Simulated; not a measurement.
# Random alloy of the diamond Si-Ge line, x = 0.625 (64 atoms): from LDA to hybrid functionals

What does exact exchange change in random alloy of the diamond Si-Ge line, x = 0.625 (64 atoms)?

Method: Kohn-Sham DFT, PBE, PAW (set soft_2), plane waves.

### Step 1. Set-up

The cell holds 64 atoms: 24 Si and 40 Ge. Its edges and angles: a = 11.302 Å, b = 11.302 Å, c = 11.302 Å, α = 90.0°, β = 90.0°, γ = 90.0°. It derives from Si (diamond Si-Ge) and Ge, repeated 2×2×2. Diamond Si-Ge: 64 atoms, 40 of 64 Si sites given to Ge at random, cell and internal coordinates interpolated linearly between the end members (Vegard's rule); not relaxed, displaced by a Gaussian of 0.02 Å. Lattice constants are starting values near those of PBE.

Before any run, some limits are plain. The host structure and its lattice constant were typed by rule, without a check against the phase diagram. Sampling is at Γ alone, for a cell whose shortest periodic width is 11 Å.

### Step 2. Plane-wave single point

This run is the reference for what follows, at a cutoff of 420 eV.

Input file input.yaml:

```yaml
crystal:
  lattice:
    - [11.30175, 0.0, 0.0]
    - [0.0, 11.30175, 0.0]
    - [0.0, 0.0, 11.30175]
  atoms:
    - { symbol: Si, position: [0.00287, 0.99892, 0.99907] }
    - { symbol: Si, position: [0.1231, 0.12653, 0.12093] }
    - { symbol: Ge, position: [0.00309, 0.24865, 0.25056] }
    - { symbol: Ge, position: [0.12456, 0.37759, 0.37135] }
    - { symbol: Ge, position: [0.24943, 0.99932, 0.25201] }
    - { symbol: Si, position: [0.37305, 0.12469, 0.37345] }
    - { symbol: Ge, position: [0.25007, 0.25103, 0.99805] }
    - { symbol: Ge, position: [0.37703, 0.3766, 0.12589] }
    - { symbol: Ge, position: [0.00159, 0.99879, 0.49978] }
    - { symbol: Ge, position: [0.12334, 0.12453, 0.62594] }
    - { symbol: Si, position: [0.99878, 0.2493, 0.74878] }
    - { symbol: Ge, position: [0.1235, 0.37381, 0.87498] }
    - { symbol: Ge, position: [0.24802, 0.00041, 0.75294] }
    - { symbol: Ge, position: [0.37631, 0.12466, 0.87343] }
    - { symbol: Ge, position: [0.24868, 0.253, 0.50009] }
    - { symbol: Ge, position: [0.37387, 0.37534, 0.62872] }
    - { symbol: Si, position: [0.00021, 0.50109, 0.00053] }
    - { symbol: Si, position: [0.12438, 0.62298, 0.12438] }
    - { symbol: Ge, position: [0.99963, 0.75104, 0.25148] }
    - { symbol: Ge, position: [0.12665, 0.87551, 0.37657] }
    - { symbol: Ge, position: [0.24866, 0.50222, 0.25091] }
    - { symbol: Ge, position: [0.37447, 0.62586, 0.37487] }
    - { symbol: Ge, position: [0.252, 0.75269, 0.00387] }
    - { symbol: Ge, position: [0.37253, 0.87244, 0.12411] }
    - { symbol: Ge, position: [0.00028, 0.50155, 0.50056] }
    - { symbol: Si, position: [0.12142, 0.62446, 0.62647] }
    - { symbol: Ge, position: [0.00041, 0.75135, 0.74961] }
    - { symbol: Si, position: [0.12464, 0.87533, 0.87573] }
    - { symbol: Si, position: [0.25035, 0.50021, 0.74881] }
    - { symbol: Si, position: [0.37567, 0.62522, 0.877] }
    - { symbol: Ge, position: [0.25212, 0.75033, 0.49934] }
    - { symbol: Ge, position: [0.37387, 0.87575, 0.62514] }
    - { symbol: Si, position: [0.49939, 8.0e-05, 0.9989] }
    - { symbol: Ge, position: [0.62624, 0.12421, 0.12717] }
    - { symbol: Ge, position: [0.50071, 0.25105, 0.24806] }
    - { symbol: Ge, position: [0.6253, 0.37631, 0.37331] }
    - { symbol: Ge, position: [0.74953, 6.0e-05, 0.24757] }
    - { symbol: Ge, position: [0.87556, 0.1265, 0.37348] }
    - { symbol: Ge, position: [0.75062, 0.24768, 0.99993] }
    - { symbol: Ge, position: [0.87214, 0.37698, 0.12572] }
    - { symbol: Si, position: [0.49996, 0.99863, 0.50225] }
    - { symbol: Si, position: [0.62848, 0.12171, 0.62719] }
    - { symbol: Ge, position: [0.50288, 0.2506, 0.74788] }
    - { symbol: Ge, position: [0.62653, 0.37468, 0.87393] }
    - { symbol: Ge, position: [0.74782, 0.00097, 0.7514] }
    - { symbol: Ge, position: [0.8739, 0.12592, 0.87297] }
    - { symbol: Ge, position: [0.75142, 0.25008, 0.49967] }
    - { symbol: Si, position: [0.87482, 0.37654, 0.62633] }
    - { symbol: Si, position: [0.50094, 0.50024, 0.00014] }
    - { symbol: Si, position: [0.62609, 0.62541, 0.12621] }
    - { symbol: Si, position: [0.49945, 0.74569, 0.25184] }
    - { symbol: Ge, position: [0.62887, 0.87578, 0.37482] }
    - { symbol: Ge, position: [0.74976, 0.49979, 0.25003] }
    - { symbol: Ge, position: [0.87301, 0.62408, 0.37324] }
    - { symbol: Si, position: [0.75044, 0.74948, 0.00088] }
    - { symbol: Ge, position: [0.87469, 0.87675, 0.12538] }
    - { symbol: Si, position: [0.50388, 0.49664, 0.49886] }
    - { symbol: Si, position: [0.6266, 0.62947, 0.62456] }
    - { symbol: Si, position: [0.50008, 0.7496, 0.75236] }
    - { symbol: Si, position: [0.62449, 0.8762, 0.87443] }
    - { symbol: Ge, position: [0.74775, 0.50055, 0.75089] }
    - { symbol: Si, position: [0.87729, 0.6248, 0.87391] }
    - { symbol: Ge, position: [0.751, 0.75043, 0.5005] }
    - { symbol: Si, position: [0.87487, 0.87705, 0.62565] }
kpoints:
  mp_grid: { grid: [1, 1, 1] }
hamiltonian:
  xc: pbe
scf:
  occupations: { method: fixed }
output:
  forces: true
  stress: true
  populations: true
  dos:
    method: { smearing: { sigma: 0.08 } }
    de: 0.1
    projected: { site_lists: { Ge: [Ge], Si: [Si] } }
  eigenvalues: true
  write_density: true
  write_potential: true
  volumetric_format: npy
```

Run with:

```sh
$ dft run input.yaml --threads 4 --pin off --max-ram 8192MiB --backend cpu --events-out ev --progress --plain --runs-dir out
```

Numbers of over 12 decimals in the logs are rounded to 6 here.

Output:

```text
Engine: dft, aarch64-unknown-linux-gnu
Pseudopotentials: kind: paw
Pseudopotential: Si, paw, valence charge 4, recommended cutoff 420 eV (normal), Si.paw
Pseudopotential: Ge, paw, valence charge 14, recommended cutoff 420 eV (normal), Ge.paw
[... 5 lines on functional and potentials left out ...]
Crystal: 64 atoms, lattice volume = 1443.567 Å³
Basis set: ecut = 420 eV, 28257 PW (Γ), exchange–correlation on 160×160×160 points (8 copies of the dense FFT grid, shifted against one another)
Bands: 394, of which v1, the nominal top of the filled ones, is band 328 counted from 1 (327 counted from 0)
Symmetry: 1 space group operations
Space group: P1 (ITA 1), of the structure as read, at distance tolerance 1.1e-4 Å
k-points: 1
[... 5 lines on functional and potentials left out ...]
Initial density: superposition of atomic densities (neutral atoms: chi_scale 0, normalization atom), corrected by the library's trained network
Initial wavefunctions: pseudopotential atomic-orbital guess
Functional: x = pbe(κ = 0.804, μ = 0.219515), c = pbe(β = 0.066725)
SCF iter   1: F=—  HF=-187048.703031 eV  |F-HF|=—  |Δ(HF+E_count)|=         —  Δρ=2.05e-3  dr2=7.72e-2  ethr=1.77e-3  ⟨swp⟩=4.0  Hψ=1240  notcnv=0  defer=58
preconditioner: auto → Resta (q_TF=auto, 2.392 Å⁻¹)  ε∞=2.6  [insulator: Δε(μ)=0.360 eV  Ē_g=19.712 eV  n_scr=340 (ndim 8)  ℏωp=25.0 eV  f_vac=0.024  ε∞_Penn≈2.6]
SCF iter   2: F=—  HF=-187048.676106 eV  |F-HF|=—  |Δ(HF+E_count)|=   2.69e-2  Δρ=9.84e-4  dr2=1.95e-2  ethr=1.18e-5  ⟨swp⟩=2.0  Hψ=784  notcnv=0  defer=64
SCF iter   3: F=—  HF=-187048.672932 eV  |F-HF|=—  |Δ(HF+E_count)|=   3.17e-3  Δρ=5.54e-4  dr2=6.71e-3  ethr=2.97e-6  ⟨swp⟩=2.0  Hψ=667  notcnv=0  defer=64
SCF iter   4: F=—  HF=-187048.672849 eV  |F-HF|=—  |Δ(HF+E_count)|=   8.31e-5  Δρ=1.39e-4  dr2=3.02e-4  ethr=1.02e-6  ⟨swp⟩=2.0  Hψ=420  notcnv=0  defer=62
SCF iter   5: F=—  HF=-187048.672897 eV  |F-HF|=—  |Δ(HF+E_count)|=   4.80e-5  Δρ=5.87e-5  dr2=1.98e-4  ethr=4.60e-8  ⟨swp⟩=2.0  Hψ=665  notcnv=0  defer=57
SCF iter   6: F=—  HF=-187048.672918 eV  |F-HF|=—  |Δ(HF+E_count)|=   2.03e-5  Δρ=2.94e-5  dr2=1.22e-5  ethr=3.02e-8  ⟨swp⟩=2.0  Hψ=598  notcnv=0  defer=57
SCF iter   7: F=—  HF=-187048.673428 eV  |F-HF|=—  |Δ(HF+E_count)|=   5.11e-4  Δρ=9.43e-6  dr2=4.25e-6  ethr=1.87e-9  ⟨swp⟩=2.0  Hψ=664  notcnv=0  defer=57
SCF iter   8: F=—  HF=-187048.673428 eV  |F-HF|=—  |Δ(HF+E_count)|=   2.41e-7  Δρ=4.41e-6  dr2=3.50e-7  ethr=6.48e-10  ⟨swp⟩=2.0  Hψ=438  notcnv=0  defer=57
SCF iter   9: F=-187048.673428 eV  HF=-187048.673428 eV  |F-HF|=1.36e-8  |Δ(HF+E_count)|=   8.03e-9  Δρ=1.21e-6  dr2=3.36e-8  ethr=1.52e-11  ⟨swp⟩=16.0  Hψ=3200  notcnv=0
SCF 1 converged in 9 iterations: F = -187048.673428 eV  dr2 = 3.36e-8
  greatest PAW one-centre occupation: 0.998 electrons in one spin orbital (limit 2), on the Ge atom at site 36 (counted from 0), in its partial waves of l = 2
SCF converged after 9 iterations
Free energy (F): -187048.673428 eV
Harris-Foulkes:  -187048.673428 eV  (|F-HF|=1.36e-8)
Internal energy: -187048.673428 eV  (E = F + TS)
E sigma→0 (E₀):  -187048.673428 eV
Fermi energy:    7.367137 eV
--- Per-component energies (eV) ---
  E_band       = -6324.867947
  E_kinetic    = 5411.605622
  E_local      = -116668.710633  (includes V_loc(G=0)·N_el)
  E_nonlocal   = 17376.511352
  E_hartree    = 51936.532837
  E_xc         = -4330.040287
  E_vxc        = -3685.067415  (∫ρ·V_xc dr)
  E_paw        = -93130.045076  (= ΣΔE_a)
  E_vpaw       = -12632.295650  (= ΣTr[D̂ρ^β])
  E_aug_tail   = 0.012660  (compensation charges beyond the density's cutoff)
  E_ewald      = -47644.539903
  E_smearing   = -0.000000  (= −TS)
  E_closure    = -0.000000  (closes the sum)
  Σ components = -187048.673428   (vs F -187048.673428, Δ=0.00e0)
--- Forces (eV/Å), atoms counted from 1 ---
  atom   1  Si    -0.09052927     0.21201878    -0.10141297
  atom   2  Si     0.25170306    -0.46012256     0.14082785
  atom   3  Ge    -0.21434122     0.07168915    -0.66622768
  atom   4  Ge     0.03336071    -0.13494977     0.53761949
  atom   5  Ge    -0.12592835     0.64915946    -0.57166269
  atom   6  Si     0.54922664     0.00009721     0.56746787
  atom   7  Ge     0.00765272    -0.26785652     0.40127531
  atom   8  Ge    -0.15806830     0.26684020    -0.40685980
  atom   9  Ge    -0.55502909    -0.00466650     0.23978495
  atom  10  Ge    -0.04433829     0.35666845     0.09946664
  atom  11  Si    -0.25754137     0.39477299    -0.17049299
  atom  12  Ge    -0.19927615     0.45215144    -0.39265681
  atom  13  Ge    -0.11437201    -0.25166261    -0.06377253
  atom  14  Ge     0.27096056    -0.04699495     0.31698565
[...]
atom  63  Ge     0.18929899     0.12986261     0.42020243
  atom  64  Si    -0.01794532    -0.10231998    -0.01904517
  max |Σ_I F_I| component: 1.66e-5 eV/Å
--- Stress (GPa, compression-positive) ---
       -0.114841       0.100941      -0.065529
        0.100941      -0.092300       0.140162
       -0.065529       0.140162      -0.100683
  P = ⅓ Tr σ = -0.1026 GPa (-1.026 kbar)
--- Band table (eV) ---
  k-point 0: bands = ["-17.3594", "-17.3433", "-17.3379", "-17.3341", [... 378 levels ...], "11.6982", "11.7044", "11.7315", "11.7437", "11.7487", "11.7572", "11.7738", "11.7988", "11.8186", "11.8231", "11.8410", "11.8491"]
--- Löwdin populations: 64 sites ---
  site symbol       q [e]
     0     Si      3.9421
     1     Si      3.9225
     2     Ge     13.9964
[...]
63     Si      3.9038
  spilling = 0.002449 (of n_electrons = 656.000000)
```

It took 25 s on 4 threads of Arm Neoverse V1, shared host; peak memory 1.8 GiB.

Numbers from this run:

```yaml
free_energy: -187048.6734 eV
free_energy_per_atom: -2922.6355 eV/atom
scf_cycles: 9
pressure: -0.1026 GPa
r_m_s_force_component: 0.3859 eV/Å
longest_force: 1.531 eV/Å
fermi_energy: 7.367 eV
spacing_of_highest_filled_and_lowest_empty_level: 0.3545 eV
spilling_of_the_projection: 0.002449
```

The r.m.s. force component of 0.39 eV/Å and the pressure of -0.10 GPa set the scale for the differences below.

### Step 3. Functional HSE06

HSE06 mixes in a quarter of exact exchange at short range, which counters self-interaction, at a higher cost.

This step: Kohn-Sham DFT, HSE06, PAW (set soft_2), plane waves.

input.yaml, as its differences from that of step 2:

```diff
@@ -10,3 +10,3 @@
 hamiltonian:
-  xc: pbe
+  xc: hse06
 scf:
@@ -22,4 +22 @@
   eigenvalues: true
-  write_density: true
-  write_potential: true
-  volumetric_format: npy
```

Output:

```text
Warning: output.stress: scf.convergence.dr2_threshold = 1e-7 eV (the SCF's general default) is looser than the 1.6e-9 eV advised for a printed stress (1e-10 eV for each atom of the cell: 64, of which 16 are counted). What an SCF threshold leaves in a stress goes as its square root, and in the free energy as the threshold itself, and one threshold admits the most on a small cell: [...]
Warning: output.stress: scf.exx.energy_threshold = 1e-6 eV is looser than the 1.6e-7 eV advised for a stress under a hybrid functional (1e-8 eV for each atom of the cell: 64, of which 16 are counted). Every SCF of the exchange loop can meet its threshold on dr2 while the loop round them stops early: [...]
exact exchange: scf.exx.singularity resolves to wigner_seitz, which cuts the screened interaction at the faces of the exchange supercell's Wigner-Seitz cell, so that each pair interacts once, at the shortest of its separations (the periodic images that this leaves out come, [...]
[...]
davidson cushion auto → on  (no smearing: the cushion is to keep the highest requested band from converging to the state above it; pin scf.eigensolver.cushion to override)
Crystal: 64 atoms, lattice volume = 1443.567 Å³
Basis set: ecut = 420 eV, 28257 PW (Γ), exchange–correlation on 160×160×160 points (8 copies of the dense FFT grid, shifted against one another)
Bands: 394, of which v1, the nominal top of the filled ones, is band 328 counted from 1 (327 counted from 0)
Symmetry: 1 space group operations
[...]
k-points: 1
[...]
SCF iter   1: F=—  HF=-187048.661269 eV  |F-HF|=—  |Δ(HF+E_count)|=         —  Δρ=1.82e-3  dr2=7.20e-2  ethr=1.77e-3  ⟨swp⟩=14.0  Hψ=1773  notcnv=0
[...]
SCF iter   7: F=—  HF=-187048.661493 eV  |F-HF|=—  |Δ(HF+E_count)|=   9.04e-6  Δρ=3.07e-5  dr2=2.88e-5  ethr=1.24e-8  ⟨swp⟩=5.0  Hψ=996  notcnv=0
SCF iter   8: F=-187048.661496 eV  HF=-187048.661495 eV  |F-HF|=1.09e-6  |Δ(HF+E_count)|=   1.52e-6  Δρ=1.33e-5  dr2=1.75e-6  ethr=4.39e-9  ⟨swp⟩=3.0  Hψ=933  notcnv=0
SCF 1 stopped early in 8 iterations: F = -187048.661496 eV  dr2 = 1.75e-6
[...]
Exchange kernel: α = 0.2500, screened, ω = 0.2079 Å⁻¹, Wigner–Seitz truncation, v(0) = 958.5960 eV·Å³, q-mesh 1×1×1, nearest image of the exchange supercell L = 11.30 Å, pair-density grid 50×50×50, without the augmentation charges, whose exchange is taken in its separable form (sized by the pseudopotential files, [...]
Frozen-core exchange: fock
SCF iter   1: F=—  HF=-187096.203451 eV  |F-HF|=—  |Δ(HF+E_count)|=         —  Δρ=9.76e-3  dr2=5.09e-1  ethr=2.66e-9  ⟨swp⟩=11.0  Hψ=3064  notcnv=0
[...]
SCF iter   7: F=—  HF=-187096.019697 eV  |F-HF|=—  |Δ(HF+E_count)|=   6.38e-3  Δρ=1.89e-4  dr2=2.58e-3  ethr=2.66e-9  ⟨swp⟩=7.0  Hψ=1801  notcnv=0
SCF iter   8: F=-187096.019186 eV  HF=-187096.019222 eV  |F-HF|=3.57e-5  |Δ(HF+E_count)|=   4.75e-4  Δρ=4.90e-5  dr2=6.99e-5  ethr=2.66e-9  ⟨swp⟩=5.0  Hψ=1546  notcnv=0
SCF 2 stopped early in 8 iterations: F = -187096.019186 eV  dr2 = 6.99e-5
  Residual-converged pass: ⟨swp⟩=3.0  Hψ=883  notcnv=0  max |occ|·‖R‖ = 5.9e-6 eV (tolerance 6.7e-6 eV)  dr2=6.99e-5  dr2_onsite=3.00e-6  max |Δocc| = 0.0e0
[...]
hybrid outer 1: dexx = +2.605e-1 eV, tail = 9.15e-4 eV
[...]
Frozen-core exchange: fock
SCF iter   1: F=—  HF=-187096.026311 eV  |F-HF|=—  |Δ(HF+E_count)|=         —  Δρ=6.73e-5  dr2=9.54e-5  ethr=6.97e-7  ⟨swp⟩=5.0  Hψ=955  notcnv=0
[...]
SCF iter   7: F=—  HF=-187096.026313 eV  |F-HF|=—  |Δ(HF+E_count)|=   1.08e-9  Δρ=5.50e-7  dr2=5.15e-8  ethr=7.80e-12  ⟨swp⟩=4.0  Hψ=969  notcnv=0  defer=20
SCF iter   8: F=-187096.026313 eV  HF=-187096.026313 eV  |F-HF|=5.24e-10  |Δ(HF+E_count)|=   9.05e-9  Δρ=2.67e-7  dr2=2.08e-9  ethr=7.67e-12  ⟨swp⟩=4.0  Hψ=906  notcnv=0
SCF 3 converged in 8 iterations: F = -187096.026313 eV  dr2 = 2.08e-9
[...]
hybrid outer 2: dexx = +1.702e-5 eV, tail = 1.15e-7 eV, Δε = 3.09e-3 eV (about 5.07e-5 eV left of the loop's levels), ΔF = 5.48e-3 eV/Å (tail 5.70e-4)
[...]
Frozen-core exchange: fock
SCF iter   1: F=—  HF=-187096.026314 eV  |F-HF|=—  |Δ(HF+E_count)|=         —  Δρ=8.08e-7  dr2=6.20e-9  ethr=8.73e-11  ⟨swp⟩=10.0  Hψ=1107  notcnv=0
[...]
SCF iter   2: F=-187096.026314 eV  HF=-187096.026314 eV  |F-HF|=7.57e-10  |Δ(HF+E_count)|=   1.60e-9  Δρ=2.22e-7  dr2=2.20e-9  ethr=5.25e-12 (applied; sched 1.00e-12)  ⟨swp⟩=3.0  Hψ=1136  notcnv=0
SCF 4 converged in 2 iterations: F = -187096.026314 eV  dr2 = 2.20e-9
[...]
hybrid SCF converged: 3 outer / 18 inner (+8 warm-up), last move |dexx| = 6.76e-9 eV, tail = 4.71e-9 eV
Stability not checked: this state was not tested for a lower state beside it, because the functional holds exact exchange (a hybrid, or Hartree-Fock), whose exchange loop this test does not read (fock_operator; see scf.lower_state_search)
Free energy (F): -187096.026314 eV
Frozen-core exchange: fock
[...]
Internal energy: -187096.026314 eV  (E = F + TS)
E sigma→0 (E₀):  -187096.026314 eV
Fermi energy:    7.006218 eV
[...]
Σ components = -187096.026314   (vs F -187096.026314, Δ=0.00e0)
--- Forces (eV/Å), atoms counted from 1 ---
  atom   1  Si    -0.16142828     0.22720946    -0.10432152
  atom   2  Si     0.29417907    -0.46113631     0.18636389
  atom   3  Ge    -0.26679447     0.11539843    -0.66897407
  atom   4  Ge     0.03490338    -0.14671882     0.57520756
[...]
atom  64  Si    -0.01438512    -0.11549008    -0.02404671
  max |Σ_I F_I| component: 2.35e-4 eV/Å
--- Stress (GPa, compression-positive) ---
       -2.257288       0.102782      -0.066724
        0.102782      -2.244563       0.140324
       -0.066724       0.140324      -2.252911
  P = ⅓ Tr σ = -2.2516 GPa (-22.516 kbar)
--- Band table (eV) ---
[...]
--- Löwdin populations: 64 sites ---
  site symbol       q [e]
     0     Si      3.9407
     1     Si      3.9245
     2     Ge     13.9931
[...]
63     Si      3.9061
  spilling = 0.002616 (of n_electrons = 656.000000)
```

The job ended after 8.3 min (4 threads; peak memory 4.4 GiB).

The program notes that the exchange threshold is loose for the stress and the SCF threshold is loose for the stress.

Forces differ from the reference by 22 meV/Å r.m.s., 5.7 % of their size; the pressure by -2.1 GPa and the gap by +0.71 eV. It took 8.3 min and 26 cycles; the reference's time can't be set against it, since the two runs asked for unlike analyses.

Numbers from this run:

* free energy: -187096.0263 eV
* free energy per atom: -2923.3754 eV/atom
* SCF cycles: 26
* pressure: -2.252 GPa
* r.m.s. force component: 0.3888 eV/Å
* longest force: 1.563 eV/Å
* Fermi energy: 7.006 eV
* gap (highest filled to lowest empty level): 1.062 eV
* spilling of the projection: 0.002616

Length of the force by element:

| element | coordination | atoms | mean length of the force (eV/Å) | spread | least | most |
| --- | --- | --- | --- | --- | --- | --- |
| Ge | all | 40 | 0.647 | 0.285 | 0.195 | 1.56 |
| Si | all | 24 | 0.553 | 0.266 | 0.119 | 1.06 |

Löwdin charges by element (they lack the spilled electrons, 0.027 e an atom on average):

| element | coordination | atoms | mean charge (e) | spread | least | most |
| --- | --- | --- | --- | --- | --- | --- |
| Ge | all | 40 | 0.0032 | 0.0162 | -0.0381 | 0.0348 |
| Si | all | 24 | 0.0661 | 0.014 | 0.041 | 0.0939 |

Charge against the make-up of the first shell:

| Ge neighbours of Ge | atoms | mean charge (e) |
| --- | --- | --- |
| 0 | 1 | -0.038 |
| 1 | 4 | -0.021 |
| 2 | 11 | -0.008 |
| 3 | 18 | 0.009 |
| 4 | 6 | 0.029 |

Density of states as counts of states in windows of 1 eV (from the Fermi level), total and the larger projections:

| from (eV) | to (eV) | total | Ge p | Si p | Ge s | Si s |
| --- | --- | --- | --- | --- | --- | --- |
| -10 | -9 | 24.0 | 5.6 | 3.0 | 11.7 | 3.6 |
| -9 | -8 | 13.2 | 3.2 | 2.0 | 2.5 | 5.4 |
| -8 | -7 | 6.8 | 2.9 | 1.6 | 1.2 | 1.0 |
| -7 | -6 | 24.0 | 7.5 | 4.6 | 6.8 | 5.0 |
| -6 | -5 | 0.0 | 0.0 | 0.0 | 0.0 | 0.0 |
| -5 | -4 | 46.5 | 24.5 | 14.7 | 3.9 | 2.9 |
| -4 | -3 | 25.5 | 15.1 | 9.6 | 0.3 | 0.3 |
| -3 | -2 | 22.9 | 13.8 | 8.9 | 0.0 | 0.0 |
| -2 | -1 | 41.1 | 25.7 | 15.0 | 0.0 | 0.0 |
| -1 | 0 | 5.2 | 3.3 | 1.7 | 0.0 | 0.0 |
| 0 | 1 | 1.6 | 0.7 | 0.4 | 0.4 | 0.1 |
| 1 | 2 | 33.2 | 10.4 | 7.2 | 8.1 | 4.8 |
| 2 | 3 | 23.6 | 8.9 | 6.3 | 3.8 | 2.3 |
| 3 | 4 | 18.4 | 6.6 | 4.2 | 2.2 | 1.6 |
| 4 | 5 | 19.1 | 8.3 | 6.1 | 0.2 | 0.1 |

The curve was stored every 0.100 eV, coarse against its broadening of 0.08 eV, so these counts are rough.

With fixed occupations the program's Fermi level is the highest filled level; weight inside the gap is the broadening of levels at its edges.

Between -26 and -10 eV lie 46 more states.

The stored curve holds about 256 of the 656 electrons; the rest, give or take the few that broadening carries across the Fermi level, lie in deeper levels below its range.

The levels nearest the highest filled one (over half full), pooled over k-points and spins:

| level less the highest filled one (eV) | occupation |
| --- | --- |
| -1.39 | 2 |
| -1.36 | 2 |
| -1.35 | 2 |
| -0.0698 | 2 |
| -0.0663 | 2 |
| 0 | 2 |
| 1.06 | 0 |
| 1.09 | 0 |
| 1.20 | 0 |
| 1.24 | 0 |
| 1.26 | 0 |
| 1.29 | 0 |

(Part 1 of 3 ends here.)

[Logs are printed without paths, hosts, clocks, repeated set-up lines and the standing remarks that a program may print on its own settings, such as how far it seeks lower states.]

[Hosts, paths, dates, database ids (printed as entryN), source tags and the programs' standing remarks are cut or masked in the printed files.]
